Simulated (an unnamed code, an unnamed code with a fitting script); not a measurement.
# GaN (P6_3mc): converging an RPA energy, part 2 of 4

Wanted: convergence and cost of the RPA correlation energy of GaN (P6_3mc).

unnamed code; EXX+RPA on LDA, plane waves, norm-conserving pseudopotentials.

So far. Step 7 (Response cutoff, 4×4×2 mesh, cutoffs to 240 eV, 401 …): Extrapolated from these cutoffs, the correlation energy is -18.72 eV per atom (fit error 0.09); such a limit moves with the range of cutoffs.

The database entry behind the starting cell differs from later determinations by our own check (about 0.3 % short, ideal inner coordinate), so it need not match the best structure at ambient conditions.

In doubt: RPA on norm-conserving files with a d shell is listed as unsure, so the values of those runs are not to be relied on.

### 8. Bands, 4×4×2 mesh, cutoffs to 160 eV, 18 empty bands

Contents of input.yaml:

```yaml
crystal:
  lattice:
    - [3.18, 0.0, 0.0]
    - [-1.59, 2.75396078, 0.0]
    - [0.0, 0.0, 5.166]
  atoms:
    - { symbol: Ga, position: [0.33333333, 0.66666667, 0.0] }
    - { symbol: Ga, position: [0.66666667, 0.33333333, 0.5] }
    - { symbol: "N", position: [0.33333333, 0.66666667, 0.375] }
    - { symbol: "N", position: [0.66666667, 0.33333333, 0.875] }
kpoints:
  mp_grid: { grid: [4, 4, 2] }
hamiltonian:
  xc: lda
  pseudopotentials: { kind: nc, xc_functional: pbe }
scf:
  occupations: { method: fixed }
  lower_state_search: "off"
  convergence: { dr2_threshold: 1.0e-09 }
output:
  rpa_energy:
    ecut_chi_ladder: [96, 112, 128, 144, 160]
    long_wavelength: optical_limit
    n_empty_bands: 18
basis:
  ecutwfc: 1240.0
  xc_grid: 3
```

Command:

```sh
> dft run input.yaml --threads 8 --pin off --max-ram 18432MiB --backend cpu --events-out ev --progress --plain --runs-dir out
```

The program printed:

```text
[...]
Crystal: 4 atoms, lattice volume = 45.242 Å³
Basis set: ecut = 1240 eV, 4499 PW (Γ), exchange–correlation on 120×120×180 points (27 copies of the dense FFT grid, shifted against one another)
Bands: 22, of which v1, the nominal top of the filled ones, is band 18 counted from 1 (17 counted from 0)
Symmetry: 12 space group operations
[...]
k-points: 8 of 32
[...]
( 0.0000,  0.2500,  0.5000)    0.83376     0.109448           0.074783   0.061177
    ( 0.2500,  0.2500,  0.0000)    0.98792     0.144257           0.095932   0.083805
    ( 0.0000,  0.5000,  0.0000)    1.14075     0.179714           0.114385   0.108392
    ( 0.2500,  0.2500,  0.5000)    1.16009     0.185891           0.117272   0.112720
  core–valence xc dropped  : E_EXX =     -3918.543722 eV   E_EXX+RPA =     -3988.383575 eV
  core–valence xc semilocal: E_EXX =     -4610.069185 eV   E_EXX+RPA =     -4679.909037 eV
[key lines of the parts left out:]
SCF converged after 9 iterations
Free energy (F): -4732.355988 eV
Fermi energy:    10.545975 eV
```

The job ended after 11 s (8 threads of Arm Neoverse V1, shared host; peak memory 0.54 GiB).

This step gave:

| Property | Result |
| --- | --- |
| exact exchange energy | -498.5875 eV |
| RPA correlation energy | -69.8399 eV |

Extrapolated from these cutoffs, the correlation energy is -17.46 eV per atom (fit error 0.21); such a limit moves with the range of cutoffs.

### 9. Bands, 4×4×2 mesh, cutoffs to 160 eV, 19 empty bands, volume +5 %

Changes to input.yaml since step 8:

```diff
@@ -2,5 +2,5 @@
   lattice:
-    - [3.18, 0.0, 0.0]
-    - [-1.59, 2.75396078, 0.0]
-    - [0.0, 0.0, 5.166]
+    - [3.2321404147, 0.0, 0.0]
+    - [-1.6160702073, 2.7991157036, 0.0]
+    - [0.0, 0.0, 5.2507035793]
   atoms:
@@ -23,3 +23,3 @@
     long_wavelength: optical_limit
-    n_empty_bands: 18
+    n_empty_bands: 19
 basis:
```

The program printed:

```text
[...]
Crystal: 4 atoms, lattice volume = 47.504 Å³
Basis set: ecut = 1240 eV, 4711 PW (Γ), exchange–correlation on 120×120×192 points (27 copies of the dense FFT grid, shifted against one another)
Bands: 22, of which v1, the nominal top of the filled ones, is band 18 counted from 1 (17 counted from 0)
Symmetry: 12 space group operations
[...]
k-points: 8 of 32
[...]
( 0.0000,  0.2500,  0.5000)    0.82031     0.108562           0.075284   0.060323
    ( 0.2500,  0.2500,  0.0000)    0.97199     0.142963           0.096467   0.082568
    ( 0.0000,  0.5000,  0.0000)    1.12235     0.177903           0.115054   0.106889
    ( 0.2500,  0.2500,  0.5000)    1.14138     0.184053           0.118294   0.111151
  core–valence xc dropped  : E_EXX =     -3918.342349 eV   E_EXX+RPA =     -3988.233314 eV
  core–valence xc semilocal: E_EXX =     -4609.805062 eV   E_EXX+RPA =     -4679.696027 eV
[key lines of the parts left out:]
SCF converged after 9 iterations
Free energy (F): -4732.240737 eV
Fermi energy:    9.765767 eV
```

Wall time 11 s (8 threads); peak memory 0.57 GiB.

This step gave:

* exact exchange energy: -496.5441 eV
* RPA correlation energy: -69.8910 eV

Extrapolated from these cutoffs, the correlation energy is -17.47 eV per atom (fit error 0.22); such a limit moves with the range of cutoffs.

### 10. Bands, 4×4×2 mesh, cutoffs to 160 eV, 62 empty bands

Changes to input.yaml since step 9:

```diff
@@ -2,5 +2,5 @@
   lattice:
-    - [3.2321404147, 0.0, 0.0]
-    - [-1.6160702073, 2.7991157036, 0.0]
-    - [0.0, 0.0, 5.2507035793]
+    - [3.18, 0.0, 0.0]
+    - [-1.59, 2.75396078, 0.0]
+    - [0.0, 0.0, 5.166]
   atoms:
@@ -23,3 +23,3 @@
     long_wavelength: optical_limit
-    n_empty_bands: 19
+    n_empty_bands: 62
 basis:
```

The program printed:

```text
[...]
Crystal: 4 atoms, lattice volume = 45.242 Å³
Basis set: ecut = 1240 eV, 4499 PW (Γ), exchange–correlation on 120×120×180 points (27 copies of the dense FFT grid, shifted against one another)
Bands: 22, of which v1, the nominal top of the filled ones, is band 18 counted from 1 (17 counted from 0)
Symmetry: 12 space group operations
[...]
k-points: 8 of 32
[...]
( 0.0000,  0.2500,  0.5000)    0.83376     0.109448           0.089336   0.061240
    ( 0.2500,  0.2500,  0.0000)    0.98792     0.144257           0.116094   0.083896
    ( 0.0000,  0.5000,  0.0000)    1.14075     0.179714           0.142153   0.108515
    ( 0.2500,  0.2500,  0.5000)    1.16009     0.185891           0.147028   0.112848
  core–valence xc dropped  : E_EXX =     -3918.543722 eV   E_EXX+RPA =     -3987.833381 eV
  core–valence xc semilocal: E_EXX =     -4610.069185 eV   E_EXX+RPA =     -4679.358843 eV
[key lines of the parts left out:]
SCF converged after 9 iterations
Free energy (F): -4732.355988 eV
Fermi energy:    10.545975 eV
```

Elapsed: 14 s, on 8 threads; peak memory 0.86 GiB; 97 s of CPU time.

Numbers from this step:

```
exact exchange energy  : -498.5875 eV
RPA correlation energy : -69.2897 eV
```

Extrapolated from these cutoffs, the correlation energy is -17.32 eV per atom (fit error 0.21); such a limit moves with the range of cutoffs.

### 11. Bands, 4×4×2 mesh, cutoffs to 160 eV, 65 empty bands, volume +5 %

Changes to input.yaml since step 10:

```diff
@@ -2,5 +2,5 @@
   lattice:
-    - [3.18, 0.0, 0.0]
-    - [-1.59, 2.75396078, 0.0]
-    - [0.0, 0.0, 5.166]
+    - [3.2321404147, 0.0, 0.0]
+    - [-1.6160702073, 2.7991157036, 0.0]
+    - [0.0, 0.0, 5.2507035793]
   atoms:
@@ -23,3 +23,3 @@
     long_wavelength: optical_limit
-    n_empty_bands: 62
+    n_empty_bands: 65
 basis:
```

The program printed:

```text
[...]
Crystal: 4 atoms, lattice volume = 47.504 Å³
Basis set: ecut = 1240 eV, 4711 PW (Γ), exchange–correlation on 120×120×192 points (27 copies of the dense FFT grid, shifted against one another)
Bands: 22, of which v1, the nominal top of the filled ones, is band 18 counted from 1 (17 counted from 0)
Symmetry: 12 space group operations
[...]
k-points: 8 of 32
[...]
( 0.0000,  0.2500,  0.5000)    0.82031     0.108562           0.089177   0.060375
    ( 0.2500,  0.2500,  0.0000)    0.97199     0.142963           0.115741   0.082644
    ( 0.0000,  0.5000,  0.0000)    1.12235     0.177903           0.141602   0.106991
    ( 0.2500,  0.2500,  0.5000)    1.14138     0.184053           0.146535   0.111256
  core–valence xc dropped  : E_EXX =     -3918.342349 eV   E_EXX+RPA =     -3987.726057 eV
  core–valence xc semilocal: E_EXX =     -4609.805062 eV   E_EXX+RPA =     -4679.188770 eV
[key lines of the parts left out:]
SCF converged after 9 iterations
Free energy (F): -4732.240737 eV
Fermi energy:    9.765767 eV
```

The job ended after 15 s (8 threads; peak memory 0.91 GiB).

Numbers from this step:

- exact exchange energy: -496.5441 eV
- RPA correlation energy: -69.3837 eV

Extrapolated from these cutoffs, the correlation energy is -17.35 eV per atom (fit error 0.21); such a limit moves with the range of cutoffs.

### 12. k mesh, 3×3×2 mesh, cutoffs to 160 eV, 207 empty bands

input.yaml, the sections that differ from step 11:

```yaml
crystal:
  lattice:
    - [3.18, 0.0, 0.0]
    - [-1.59, 2.75396078, 0.0]
    - [0.0, 0.0, 5.166]
  atoms:
    - { symbol: Ga, position: [0.33333333, 0.66666667, 0.0] }
    - { symbol: Ga, position: [0.66666667, 0.33333333, 0.5] }
    - { symbol: "N", position: [0.33333333, 0.66666667, 0.375] }
    - { symbol: "N", position: [0.66666667, 0.33333333, 0.875] }
kpoints:
  mp_grid: { grid: [3, 3, 2] }
output:
  rpa_energy:
    ecut_chi_ladder: [96, 112, 128, 144, 160]
    long_wavelength: optical_limit
    n_empty_bands: 207
# hamiltonian, scf, basis: as in step 11
```

The program printed:

```text
[...]
Crystal: 4 atoms, lattice volume = 45.242 Å³
Basis set: ecut = 1240 eV, 4499 PW (Γ), exchange–correlation on 120×120×180 points (27 copies of the dense FFT grid, shifted against one another)
Bands: 22, of which v1, the nominal top of the filled ones, is band 18 counted from 1 (17 counted from 0)
Symmetry: 12 space group operations
[...]
k-points: 6 of 18
[...]
( 0.0000,  0.3333,  0.0000)    0.76050     0.092206           0.086076   0.051054
    ( 0.0000,  0.3333,  0.5000)    0.97375     0.140240           0.130173   0.081768
    ( 0.3333,  0.3333,  0.0000)    1.31723     0.225032           0.206522   0.141138
    ( 0.3333,  0.3333,  0.5000)    1.45083     0.258858           0.236357   0.167285
  core–valence xc dropped  : E_EXX =     -3918.359956 eV   E_EXX+RPA =     -3987.383816 eV
  core–valence xc semilocal: E_EXX =     -4609.908296 eV   E_EXX+RPA =     -4678.932156 eV
[key lines of the parts left out:]
SCF converged after 9 iterations
Free energy (F): -4732.103626 eV
Fermi energy:    10.611509 eV
```

The job ended after 18 s (8 threads; peak memory 2 GiB; 2.1 min of CPU time).

This step gave:

```yaml
exact_exchange_energy: -498.8607 eV
rpa_correlation_energy: -69.0239 eV
```

Extrapolated from these cutoffs, the correlation energy is -17.26 eV per atom (fit error 0.22); such a limit moves with the range of cutoffs.

### 13. k mesh, 3×3×2 mesh, cutoffs to 160 eV, 218 empty bands, volume +5 %

Changes to input.yaml since step 12:

```diff
@@ -2,5 +2,5 @@
   lattice:
-    - [3.18, 0.0, 0.0]
-    - [-1.59, 2.75396078, 0.0]
-    - [0.0, 0.0, 5.166]
+    - [3.2321404147, 0.0, 0.0]
+    - [-1.6160702073, 2.7991157036, 0.0]
+    - [0.0, 0.0, 5.2507035793]
   atoms:
@@ -23,3 +23,3 @@
     long_wavelength: optical_limit
-    n_empty_bands: 207
+    n_empty_bands: 218
 basis:
```

The program printed:

```text
[...]
Crystal: 4 atoms, lattice volume = 47.504 Å³
Basis set: ecut = 1240 eV, 4711 PW (Γ), exchange–correlation on 120×120×192 points (27 copies of the dense FFT grid, shifted against one another)
Bands: 22, of which v1, the nominal top of the filled ones, is band 18 counted from 1 (17 counted from 0)
Symmetry: 12 space group operations
[...]
k-points: 6 of 18
[...]
( 0.0000,  0.3333,  0.0000)    0.74823     0.091463           0.085593   0.050330
    ( 0.0000,  0.3333,  0.5000)    0.95804     0.138956           0.129338   0.080604
    ( 0.3333,  0.3333,  0.0000)    1.29598     0.222711           0.204979   0.139138
    ( 0.3333,  0.3333,  0.5000)    1.42743     0.256025           0.234493   0.164820
  core–valence xc dropped  : E_EXX =     -3918.163467 eV   E_EXX+RPA =     -3987.533462 eV
  core–valence xc semilocal: E_EXX =     -4609.648919 eV   E_EXX+RPA =     -4679.018914 eV
[key lines of the parts left out:]
SCF converged after 9 iterations
Free energy (F): -4731.991103 eV
Fermi energy:    9.832122 eV
```

The job ended after 22 s (8 threads; peak memory 2.1 GiB; 2.3 min of CPU time).

This step gave:

```
exact exchange energy  : -496.8198 eV
RPA correlation energy : -69.3700 eV
```

Extrapolated from these cutoffs, the correlation energy is -17.34 eV per atom (fit error 0.20); such a limit moves with the range of cutoffs.

### 14. k mesh, 5×5×3 mesh, cutoffs to 160 eV, 207 empty bands

input.yaml, the sections that differ from step 13:

```yaml
crystal:
  lattice:
    - [3.18, 0.0, 0.0]
    - [-1.59, 2.75396078, 0.0]
    - [0.0, 0.0, 5.166]
  atoms:
    - { symbol: Ga, position: [0.33333333, 0.66666667, 0.0] }
    - { symbol: Ga, position: [0.66666667, 0.33333333, 0.5] }
    - { symbol: "N", position: [0.33333333, 0.66666667, 0.375] }
    - { symbol: "N", position: [0.66666667, 0.33333333, 0.875] }
kpoints:
  mp_grid: { grid: [5, 5, 3] }
output:
  rpa_energy:
    ecut_chi_ladder: [96, 112, 128, 144, 160]
    long_wavelength: optical_limit
    n_empty_bands: 207
# hamiltonian, scf, basis: as in step 13
```

The program printed:

```text
[...]
Crystal: 4 atoms, lattice volume = 45.242 Å³
Basis set: ecut = 1240 eV, 4499 PW (Γ), exchange–correlation on 120×120×180 points (27 copies of the dense FFT grid, shifted against one another)
Bands: 22, of which v1, the nominal top of the filled ones, is band 18 counted from 1 (17 counted from 0)
Symmetry: 12 space group operations
[...]
k-points: 10 of 75 (time reversal used)
[...]
( 0.0000,  0.2000,  0.3333)    0.61039     0.064032           0.060096   0.033704
    ( 0.2000,  0.2000,  0.0000)    0.79034     0.099869           0.093261   0.055173
    ( 0.2000,  0.2000,  0.3333)    0.88826     0.121534           0.113178   0.068973
    ( 0.0000,  0.4000,  0.0000)    0.91260     0.126130           0.117309   0.072127
  core–valence xc dropped  : E_EXX =     -3918.562463 eV   E_EXX+RPA =     -3987.623245 eV
  core–valence xc semilocal: E_EXX =     -4610.082034 eV   E_EXX+RPA =     -4679.142817 eV
[key lines of the parts left out:]
SCF converged after 9 iterations
Free energy (F): -4732.407724 eV
Fermi energy:    10.529459 eV
```

It took 79 s on 8 threads; peak memory 2.3 GiB; 8.4 min of CPU time.

Numbers from this step:

| Item | Value |
| --- | --- |
| exact exchange energy | -498.5021 eV |
| RPA correlation energy | -69.0608 eV |

Extrapolated from these cutoffs, the correlation energy is -17.27 eV per atom (fit error 0.22); such a limit moves with the range of cutoffs.

### 15. k mesh, 5×5×3 mesh, cutoffs to 160 eV, 218 empty bands, volume +5 %

Changes to input.yaml since step 14:

```diff
@@ -2,5 +2,5 @@
   lattice:
-    - [3.18, 0.0, 0.0]
-    - [-1.59, 2.75396078, 0.0]
-    - [0.0, 0.0, 5.166]
+    - [3.2321404147, 0.0, 0.0]
+    - [-1.6160702073, 2.7991157036, 0.0]
+    - [0.0, 0.0, 5.2507035793]
   atoms:
@@ -23,3 +23,3 @@
     long_wavelength: optical_limit
-    n_empty_bands: 207
+    n_empty_bands: 218
 basis:
```

The program printed:

```text
[...]
Crystal: 4 atoms, lattice volume = 47.504 Å³
Basis set: ecut = 1240 eV, 4711 PW (Γ), exchange–correlation on 120×120×192 points (27 copies of the dense FFT grid, shifted against one another)
Bands: 22, of which v1, the nominal top of the filled ones, is band 18 counted from 1 (17 counted from 0)
Symmetry: 12 space group operations
[...]
k-points: 10 of 75 (time reversal used)
[...]
( 0.0000,  0.2000,  0.3333)    0.60054     0.063623           0.059855   0.033223
    ( 0.2000,  0.2000,  0.0000)    0.77759     0.099094           0.092776   0.054396
    ( 0.2000,  0.2000,  0.3333)    0.87393     0.120510           0.112515   0.067993
    ( 0.0000,  0.4000,  0.0000)    0.89788     0.125017           0.116583   0.071094
  core–valence xc dropped  : E_EXX =     -3918.360424 eV   E_EXX+RPA =     -3987.533888 eV
  core–valence xc semilocal: E_EXX =     -4609.817153 eV   E_EXX+RPA =     -4678.990617 eV
[key lines of the parts left out:]
SCF converged after 9 iterations
Free energy (F): -4732.293444 eV
Fermi energy:    9.748952 eV
```

Run time: 88 s. Hardware: 8 threads; peak memory 2.6 GiB; 9.5 min of CPU time.

This step gave:

- exact exchange energy: -496.4567 eV
- RPA correlation energy: -69.1735 eV

Extrapolated from these cutoffs, the correlation energy is -17.29 eV per atom (fit error 0.22); such a limit moves with the range of cutoffs.

### 16. Long-wave term, 4×4×2 mesh, cutoffs to 160 eV, 207 empty bands

input.yaml, the sections that differ from step 15:

```yaml
crystal:
  lattice:
    - [3.18, 0.0, 0.0]
    - [-1.59, 2.75396078, 0.0]
    - [0.0, 0.0, 5.166]
  atoms:
    - { symbol: Ga, position: [0.33333333, 0.66666667, 0.0] }
    - { symbol: Ga, position: [0.66666667, 0.33333333, 0.5] }
    - { symbol: "N", position: [0.33333333, 0.66666667, 0.375] }
    - { symbol: "N", position: [0.66666667, 0.33333333, 0.875] }
kpoints:
  mp_grid: { grid: [4, 4, 2] }
output:
  rpa_energy:
    ecut_chi_ladder: [96, 112, 128, 144, 160]
    long_wavelength: neglected
    n_empty_bands: 207
# hamiltonian, scf, basis: as in step 15
```

The program printed:

```text
[...]
Crystal: 4 atoms, lattice volume = 45.242 Å³
Basis set: ecut = 1240 eV, 4499 PW (Γ), exchange–correlation on 120×120×180 points (27 copies of the dense FFT grid, shifted against one another)
Bands: 22, of which v1, the nominal top of the filled ones, is band 18 counted from 1 (17 counted from 0)
Symmetry: 12 space group operations
[...]
k-points: 8 of 32
[...]
( 0.0000,  0.2500,  0.5000)    0.83376     0.109448           0.102092   0.061247
    ( 0.2500,  0.2500,  0.0000)    0.98792     0.144257           0.133873   0.083907
    ( 0.0000,  0.5000,  0.0000)    1.14075     0.179714           0.165844   0.108528
    ( 0.2500,  0.2500,  0.5000)    1.16009     0.185891           0.171569   0.112863
  core–valence xc dropped  : E_EXX =     -3918.976476 eV   E_EXX+RPA =     -3987.878786 eV
  core–valence xc semilocal: E_EXX =     -4610.501938 eV   E_EXX+RPA =     -4679.404248 eV
[key lines of the parts left out:]
SCF converged after 9 iterations
Free energy (F): -4732.355988 eV
Fermi energy:    10.545975 eV
```

Elapsed: 32 s, on 8 threads; peak memory 2.3 GiB.

Numbers from this step:

| Item | Value |
| --- | --- |
| exact exchange energy | -499.0203 eV |
| RPA correlation energy | -68.9023 eV |

Extrapolated from these cutoffs, the correlation energy is -17.23 eV per atom (fit error 0.21); such a limit moves with the range of cutoffs.

### 17. Long-wave term, 4×4×2 mesh, cutoffs to 160 eV, 218 empty bands, volume +5 %

Changes to input.yaml since step 16:

```diff
@@ -2,5 +2,5 @@
   lattice:
-    - [3.18, 0.0, 0.0]
-    - [-1.59, 2.75396078, 0.0]
-    - [0.0, 0.0, 5.166]
+    - [3.2321404147, 0.0, 0.0]
+    - [-1.6160702073, 2.7991157036, 0.0]
+    - [0.0, 0.0, 5.2507035793]
   atoms:
@@ -23,3 +23,3 @@
     long_wavelength: neglected
-    n_empty_bands: 207
+    n_empty_bands: 218
 basis:
```

The program printed:

```text
[...]
Crystal: 4 atoms, lattice volume = 47.504 Å³
Basis set: ecut = 1240 eV, 4711 PW (Γ), exchange–correlation on 120×120×192 points (27 copies of the dense FFT grid, shifted against one another)
Bands: 22, of which v1, the nominal top of the filled ones, is band 18 counted from 1 (17 counted from 0)
Symmetry: 12 space group operations
[...]
k-points: 8 of 32
[...]
( 0.0000,  0.2500,  0.5000)    0.82031     0.108562           0.101548   0.060382
    ( 0.2500,  0.2500,  0.0000)    0.97199     0.142963           0.133041   0.082654
    ( 0.0000,  0.5000,  0.0000)    1.12235     0.177903           0.164650   0.107004
    ( 0.2500,  0.2500,  0.5000)    1.14138     0.184053           0.170382   0.111271
  core–valence xc dropped  : E_EXX =     -3918.766258 eV   E_EXX+RPA =     -3987.759789 eV
  core–valence xc semilocal: E_EXX =     -4610.228971 eV   E_EXX+RPA =     -4679.222502 eV
[key lines of the parts left out:]
SCF converged after 9 iterations
Free energy (F): -4732.240737 eV
Fermi energy:    9.765767 eV
```

It took 36 s on 8 threads; peak memory 2.5 GiB; 3.7 min of CPU time.

Numbers from this step:

| Property | Result |
| --- | --- |
| exact exchange energy | -496.9680 eV |
| RPA correlation energy | -68.9935 eV |

Extrapolated from these cutoffs, the correlation energy is -17.25 eV per atom (fit error 0.21); such a limit moves with the range of cutoffs.

(Part 2 of 4 ends here.)

[Paths, hosts, dates, memory and timing lines, banners, echoed tables and standing remarks are left out of the program output.]

[Logs are printed without paths, hosts, clocks, repeated set-up lines and the standing remarks that a program may print on its own settings, such as how far it seeks lower states.]

[Runs of the session that timed out or met a known fault of the program may be left out.]

[Hosts, paths, dates, database ids (printed as entryN), source tags and the programs' standing remarks are cut or masked in the printed files.]
